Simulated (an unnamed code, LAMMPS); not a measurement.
# Ionic liquid ethylpyridinium acetate at 400 K (225 atoms): a short ab initio trajectory, part 3 of 3

Aim: follow ionic liquid ethylpyridinium acetate at 400 K (225 atoms) for a short time with forces from DFT, then look at structure and electrons in the last frame.

unnamed code; Kohn-Sham DFT, r2SCAN+D3(BJ), PAW (set soft_2), plane waves.

The cell: 81 C, 9 N, 117 H and 18 O. The network of contacts between molecules at the start is that of the classical potential that made the cell. The density was typed from a rule of thumb and may lie off the real one at this temperature. Only the Γ point is sampled, in a cell whose shortest periodic width is 13 Å.

So far, density (g/cm³): step 5 (local order late in the run) 1.07.

## 6. Single point at the last frame

The last frame is solved once more, with the analyses that the dynamics left out.

The input, input.yaml:

```yaml
crystal:
  lattice:
    - [13.25922, 0.0, 0.0]
    - [0.0, 13.25922, 0.0]
    - [0.0, 0.0, 13.25922]
  atoms:
    - { symbol: C, position: [0.45781, 0.29339, 0.3421] }
    - { symbol: C, position: [0.45177, 0.41025, 0.34238] }
    - { symbol: "N", position: [0.56184, 0.44798, 0.36074] }
    - { symbol: C, position: [0.6214, 0.48763, 0.29267] }
    - { symbol: C, position: [0.70125, 0.5378, 0.32655] }
    - { symbol: C, position: [0.73462, 0.54007, 0.4252] }
    - { symbol: C, position: [0.6714, 0.49682, 0.49804] }
    - { symbol: C, position: [0.58875, 0.44669, 0.45957] }
    - { symbol: H, position: [0.5032, 0.27099, 0.39783] }
    - { symbol: H, position: [0.38076, 0.26851, 0.35039] }
    - { symbol: H, position: [0.48646, 0.26531, 0.27005] }
    - { symbol: H, position: [0.40932, 0.43494, 0.40314] }
    - { symbol: H, position: [0.42404, 0.45397, 0.27919] }
    - { symbol: H, position: [0.60127, 0.4919, 0.21632] }
    - { symbol: H, position: [0.74174, 0.58648, 0.27595] }
    - { symbol: H, position: [0.80377, 0.58469, 0.44077] }
    - { symbol: H, position: [0.68229, 0.48065, 0.5796] }
    - { symbol: H, position: [0.52295, 0.42, 0.50601] }
    - { symbol: C, position: [0.44688, 0.45803, 0.03893] }
    - { symbol: C, position: [0.47604, 0.57033, 0.03399] }
    - { symbol: "N", position: [0.38442, 0.62816, 0.99311] }
    - { symbol: C, position: [0.38625, 0.68803, 0.9104] }
    - { symbol: C, position: [0.29669, 0.73099, 0.87837] }
    - { symbol: C, position: [0.21235, 0.72277, 0.93514] }
    - { symbol: C, position: [0.2108, 0.66725, 0.02442] }
    - { symbol: C, position: [0.29994, 0.61981, 0.0487] }
    - { symbol: H, position: [0.51229, 0.41319, 0.06843] }
    - { symbol: H, position: [0.39287, 0.4381, 0.09359] }
    - { symbol: H, position: [0.43197, 0.41891, 0.9679] }
    - { symbol: H, position: [0.5457, 0.58754, 0.98775] }
    - { symbol: H, position: [0.48677, 0.59897, 0.10981] }
    - { symbol: H, position: [0.4553, 0.69974, 0.87354] }
    [... 187 atom lines left out ...]
    - { symbol: C, position: [0.77889, 0.5081, 0.0539] }
    - { symbol: O, position: [0.69896, 0.5526, 0.08057] }
    - { symbol: O, position: [0.76776, 0.41435, 0.02646] }
    - { symbol: H, position: [0.8486, 0.65021, 0.05448] }
    - { symbol: H, position: [0.94403, 0.54628, 0.07144] }
    - { symbol: H, position: [0.89556, 0.55716, 0.96231] }
kpoints:
  mp_grid: { grid: [1, 1, 1] }
hamiltonian:
  xc: r2scan
  dispersion: d3bj
scf:
  occupations: { method: fixed }
output:
  forces: true
  stress: true
  populations: intrinsic
  dos:
    method: { smearing: { sigma: 0.15 } }
    de: 0.1
    projected: { site_lists: { C: [C], H: [H], "N": ["N"], O: [O] } }
  eigenvalues: true
  write_density: true
  write_potential: true
  volumetric_format: npy
```

Launch:

```sh
$ dft run input.yaml --threads 4 --pin off --max-ram 8192MiB --backend cpu --events-out ev --progress --plain --runs-dir out
```

Output:

```text
[...]
Crystal: 225 atoms, lattice volume = 2331.063 Å³
Basis set: ecut = 500 eV, 59085 PW (Γ), exchange–correlation on 400×400×400 points (64 copies of the dense FFT grid, shifted against one another)
Bands: 522, of which v1, the nominal top of the filled ones, is band 297 counted from 1 (296 counted from 0)
Symmetry: 1 space group operations
[...]
k-points: 1
[...]
SCF iter   1: F=—  HF=-35948.632199 eV  |F-HF|=—  |Δ(HF+E_count)|=         —  Δρ=1.12e-2  dr2=5.48e0  dr2_τ=2.04e1  ethr=1.77e-3  ⟨swp⟩=5.0  Hψ=1847  notcnv=0  defer=222
[...]
SCF iter  12: F=-35944.547896 eV  HF=-35944.547896 eV  |F-HF|=3.15e-8  |Δ(HF+E_count)|=   1.35e-7  Δρ=8.83e-7  dr2=1.95e-8  dr2_τ=2.94e-9  ethr=1.68e-11  ⟨swp⟩=22.0  Hψ=5173  notcnv=0
SCF 1 converged in 12 iterations: F = -35944.547896 eV  dr2 = 1.95e-8
[...]
WARN: The input density's exchange-correlation potential varies sharply where the density is thin. Do not read a vacuum level from v_tot or v_xc, or from such a field of the output density. On a cell that repeats whose density bears no net charge and no dipole along the vacuum's axis use v_es (v_loc + v_h of the components); [...]
SCF converged after 12 iterations
Free energy (F): -35944.547896 eV
[...]
Internal energy: -35944.547896 eV  (E = F + TS)
E sigma→0 (E₀):  -35944.547896 eV
Fermi energy:    0.662330 eV
[...]
--- Forces (eV/Å), atoms counted from 1 ---
  atom   1  C     -2.59254548     2.38685277    -3.73794789
  atom   2  C      2.81919261    -1.16706780    -1.12767018
  atom   3  N     -2.15710227    -0.96644438     1.85667312
  atom   4  C     -1.09148004     0.19552814    -0.21674679
  atom   5  C      3.15963664     1.82876768     0.01678593
  atom   6  C     -0.08233507     0.66638825     1.06972641
  atom   7  C      0.54807742    -1.74026443     0.11152379
  atom   8  C     -2.50753650     0.32256518     0.50872713
  atom   9  H      2.16450400    -1.27915247     3.00626283
  atom  10  H     -0.27268311    -0.36739369     0.06998761
  atom  11  H     -0.02334814     0.07996373     0.12058861
  atom  12  H     -0.89655591     0.63210490     1.71440672
  atom  13  H      0.00933952    -0.56966148    -0.56835441
  atom  14  H     -0.44794951    -0.19242852    -1.32901104
[...]
atom 224  H     -0.71660965     0.38405287     0.83470666
  atom 225  H     -0.21002849     0.60749708    -1.08755614
  max |Σ_I F_I| component: 2.96e-5 eV/Å
--- Stress (GPa, compression-positive) ---
       -0.597921      -0.245166      -0.285984
       -0.245166      -1.408752      -0.787436
       -0.285984      -0.787436      -0.452729
  P = ⅓ Tr σ = -0.8198 GPa (-8.198 kbar)
--- Band table (eV) ---
[...]
--- intrinsic populations: 225 sites ---
  site symbol       q [e]
     0      C      4.5477
     1      C      4.2065
     2      N      4.9783
[...]
224      H      0.7882
  spilling = 0.000000 (of n_electrons = 594.000000)
```

The job ended after 2.6 min (4 threads of Arm Neoverse V1, shared host; peak memory 6.5 GiB).

The program notes that the exchange-correlation potential is rough where the density is thin.

The run gave:

```yaml
free_energy: -35944.5479 eV
free_energy_per_atom: -159.7535 eV/atom
scf_cycles: 12
pressure: -0.8198 GPa
r_m_s_force_component: 1.037 eV/Å
longest_force: 5.137 eV/Å
fermi_energy: 0.6623 eV
spacing_of_highest_filled_and_lowest_empty_level: 0.9653 eV
```

Neighbours are counted within 1.34 Å (H-C), 1.85 Å (C-C), 1.73 Å (C-O), 1.79 Å (C-N), the cutoffs taken from the dynamics.

Length of the force by element and coordination:

```csv
element,coordination,atoms,mean length of the force (eV/Å),spread,least,most
C,all,81,2.18,0.809,0.640,5.14
C,3,54,2.13,0.736,0.671,3.65
C,4,27,2.29,0.929,0.640,5.14
H,all,117,1.09,0.665,0.125,3.92
N,all,9,2.20,0.747,0.701,3.01
O,all,18,1.48,0.695,0.341,3.40
```

Intrinsic-atomic-orbital charges by element and coordination:

```
element  coordination  atoms  mean charge (e)  spread   least    most
      C           all     81           -0.140   0.309  -0.648   0.559
      C             3     54           0.0094   0.247  -0.194   0.559
      C             4     27           -0.440   0.172  -0.648  -0.173
      H           all    117            0.198  0.0235   0.141   0.243
      N           all      9            0.033  0.0108  0.0177  0.0521
      O           all     18           -0.669  0.0297  -0.726  -0.611
```

States in the cell by windows of 1 eV, zero at the Fermi level; the larger projections on atomic orbitals stand beside the total:

```csv
from (eV),to (eV),total,C p,H s,O p,N p
-10,-9,26.2,16.4,4.3,0.1,2.5
-9,-8,41.4,20.9,8.4,1.9,4.2
-8,-7,51.4,27.7,9.1,3.2,5.9
-7,-6,46.6,28.7,10.6,4.3,1.1
-6,-5,83.2,47.0,16.5,13.5,1.8
-5,-4,53.9,27.9,13.0,9.0,2.2
-4,-3,44.0,29.2,5.5,5.9,2.9
-3,-2,5.2,4.8,0.1,0.2,0.1
-2,-1,18.3,0.9,0.1,16.9,0.0
-1,0,34.8,3.1,0.5,30.0,0.1
0,1,2.9,1.5,0.0,0.8,0.4
1,2,16.7,12.6,0.3,0.1,3.1
2,3,17.3,15.6,0.2,0.1,0.4
3,4,2.0,0.2,0.9,0.0,0.0
4,5,25.1,4.8,8.5,1.2,0.1
```

With fixed occupations the program's Fermi level is the highest filled level.

Between -24 and -10 eV lie 188 more states.

The levels nearest the highest filled one (over half full), pooled over k-points and spins:

```
level less the highest filled one (eV)  occupation
                                -0.416           2
                                -0.416           2
                                -0.356           2
                                -0.276           2
                                -0.111           2
                                     0           2
                                 0.965           0
                                  1.13           0
                                  1.22           0
                                  1.40           0
                                  1.58           0
                                  1.60           0
```

Electrostatic potential energy in the bc plane at fractional x = 0.202, with atoms of C and N and H and O within 0.2 Å of it. With pseudopotentials it is smooth inside the atoms' cores, unlike the true potential.

Values in eV, 13 rows by 16 columns, each cell a mean:
```
-11 -24 -22   1   4   5  -7 -24  -3   4  -3 -32 -16   3   4   0
  3  -7 -34 -17  -2   5   4  -2  -5   5   4  -6  -2   4   5   4
  6   3   1   4   5   6   5   5   5   5   5   5   5   5   6   6
 -1   6   6   5   5   5   4   4   5   5   5   5   5   6   6   5
  6   7   6   5   5   4   4   4   3   5   5   4   5   6   6   6
  5   5   2  -6  -1   2   5   3  -8   4   5   5   5   5   5   5
 -3 -10 -22 -19   0   6   5   6   5   5   5   5   5   5   5   4
-13 -32 -12  -3   5   5 -26  -9   7   6   5   6   6   5   5   3
  2   2   4   6   6  -3 -31  -5   6   6   5   6   5   5   5   4
  3   2  -7   5  -4 -33 -16   0   5   5   6   5   2   5   2  -3
-22 -28 -18   3   5   2   6   5   4   5   5   6   6   5   2 -19
-12 -19 -29  -8   2   6   5   5   4   3  -1   1   5   4   2 -12
 -6 -20 -29  -7   1   4  -7   1   4   2 -31 -23   2   4   1  -6
```
Columns run along b (13.3 Å; values clipped at the 3rd and 97th percentile), rows up along c (13.3 Å). Atoms in or near the plane, at fractional coordinates: C at (0.72, 0.94), C at (0.67, 0.02), C at (0.07, 0.43), C at (0.14, 0.88), N at (0.10, 0.98), C at (0.09, 0.15), C at (0.15, 0.07), H at (0.23, 0.88), H at (0.14, 0.22), H at (0.40, 0.99), H at (0.50, 0.90), O at (0.41, 0.40), O at (0.32, 0.25).

Valence density in the bc plane at fractional x = 0.202, with atoms of C and N and H and O within 0.2 Å of it. It is the smooth field of the valence electrons, not physical close to the nuclei.

Ten steps, logarithmic in the rise over the least value, from '0' (0.0 e/Å³) to '9' (5.7 e/Å³), each cell a mean:
```
56788853210002367665321246776531001134
44467765432101245677421124677642100123
22246777763201123566420012456531000011
11246765542111111222100001223210000000
11124432110000000000000000000000000001
44211100000000000000000000000000000123
66420000000000000100000000000000000135
55310000000000011100000000000000000124
22110001111100001112211001110000000012
00000122333321000135532110000000000000
11112345555431000124432100000000000111
33334567654321000112221100000000000112
46667777642112345321110000000000000113
46777665421013689742000000000000000012
45665432211024799842000000000000000002
23332110011234687531000000001110000001
01111110013577776421000000112321000000
21123432125899764321000000012321001333
44456663114788532211000000001110012465
77777753111333210000000000000000002467
66777754221101000000000111110000002356
54457776542100000000001245431000113456
43357776652101122211112467753210123455
55678864321101366432212467765311112345
```
Columns run along b (13.3 Å), rows up along c (13.3 Å). Atoms in or near the plane, at fractional coordinates: C at (0.72, 0.94), C at (0.67, 0.02), C at (0.07, 0.43), C at (0.14, 0.88), N at (0.10, 0.98), C at (0.09, 0.15), C at (0.15, 0.07), H at (0.23, 0.88), H at (0.14, 0.22), H at (0.40, 0.99), H at (0.50, 0.90), O at (0.41, 0.40), O at (0.32, 0.25).

Mean intrinsic-atomic-orbital charges: C -0.14, H +0.20, N +0.03, O -0.67 e. The largest share in the top eV of filled states is O p (88 % of the projected weight), and in the lowest eV of empty states C p (77 % of the projected weight).

A closer look about C1, which bears the longest force: 14 atoms, nearest first, numbered in the order of the input, with positions taken from that point.

| atom | x | y | z | distance (Å) | bonds | intrinsic-atomic-orbital charge (e) | Fx | Fy | Fz (eV/Å) |
| --- | --- | --- | --- | --- | --- | --- | --- | --- | --- |
| C1 | 0.00 | 0.00 | 0.00 | 0.00 | 4 | -0.55 | -2.59 | 2.39 | -3.74 |
| H9 | 0.60 | -0.30 | 0.74 | 1.00 | 1 | 0.22 | 2.16 | -1.28 | 3.01 |
| H10 | -1.02 | -0.33 | 0.11 | 1.08 | 1 | 0.22 | -0.27 | -0.37 | 0.07 |
| H11 | 0.38 | -0.37 | -0.96 | 1.09 | 1 | 0.17 | -0.02 | 0.08 | 0.12 |
| C2 | -0.08 | 1.55 | 0.00 | 1.55 | 4 | -0.21 | 2.82 | -1.17 | -1.13 |
| H12 | -0.64 | 1.88 | 0.81 | 2.14 | 1 | 0.23 | -0.90 | 0.63 | 1.71 |
| H13 | -0.45 | 2.13 | -0.83 | 2.33 | 1 | 0.19 | 0.01 | -0.57 | -0.57 |
| N3 | 1.38 | 2.05 | 0.25 | 2.48 | 3 | 0.02 | -2.16 | -0.97 | 1.86 |
| H101 | 0.35 | -2.66 | -1.00 | 2.86 | 1 | 0.16 | -0.39 | -0.40 | -0.14 |
| H18 | 0.86 | 1.68 | 2.17 | 2.88 | 1 | 0.21 | 1.55 | 0.04 | -0.05 |
| H188 | 2.72 | -1.06 | -0.60 | 2.98 | 1 | 0.16 | 0.80 | -1.10 | 0.31 |
| C8 | 1.74 | 2.03 | 1.56 | 3.09 | 3 | -0.01 | -2.51 | 0.32 | 0.51 |
| C4 | 2.17 | 2.58 | -0.66 | 3.43 | 3 | -0.03 | -1.09 | 0.20 | -0.22 |
| O215 | -3.21 | 0.37 | -1.20 | 3.44 | 1 | -0.70 | -0.27 | 1.07 | 0.15 |

The column of bonds counts only the pairs H-C within 1.34 Å, C-C within 1.85 Å, C-O within 1.73 Å, C-N within 1.79 Å; other neighbours, such as metal atoms beside each other in a compound, aren't counted, and periodic images can show an atom twice.

## 7. What came out

* mean temperature, second half: 407.5 K
* temperature swing, second half: 10.01 K
* mean pressure, second half: -0.1998 GPa
* free energy per atom: -159.7535 eV/atom
* pressure: -0.8198 GPa
* r.m.s. force component: 1.037 eV/Å
* gap (highest filled to lowest empty level): 0.9653 eV
* wall time of the 3 DFT runs: 45 min

In words: Over the second half of 18 fs the temperature averages 407 K with swings of 10 K r.m.s. The run spans 0.02 ps, too short for its means to be equilibrium values. By these cutoffs 67 % of C atoms have 3, all H atoms have 1, all N atoms have 3 and all O atoms have 1 bonded neighbour. The highest filled and lowest empty levels differ by 0.965 eV (at Γ alone); a semilocal functional tends to put such gaps too low. In a disordered cell it changes from sample to sample and from frame to frame.

Caveats: The network of contacts between molecules at the start is that of the classical potential that made the cell; DFT moved the atoms only locally, and no bond changed. The pressure of a single frame lacks the kinetic term, about 0.54 GPa here.

[Logs are printed without paths, hosts, clocks, repeated set-up lines and the standing remarks that a program may print on its own settings, such as how far it seeks lower states.]

[Hosts, paths, dates, database ids (printed as entryN), source tags and the programs' standing remarks are cut or masked in the printed files.]
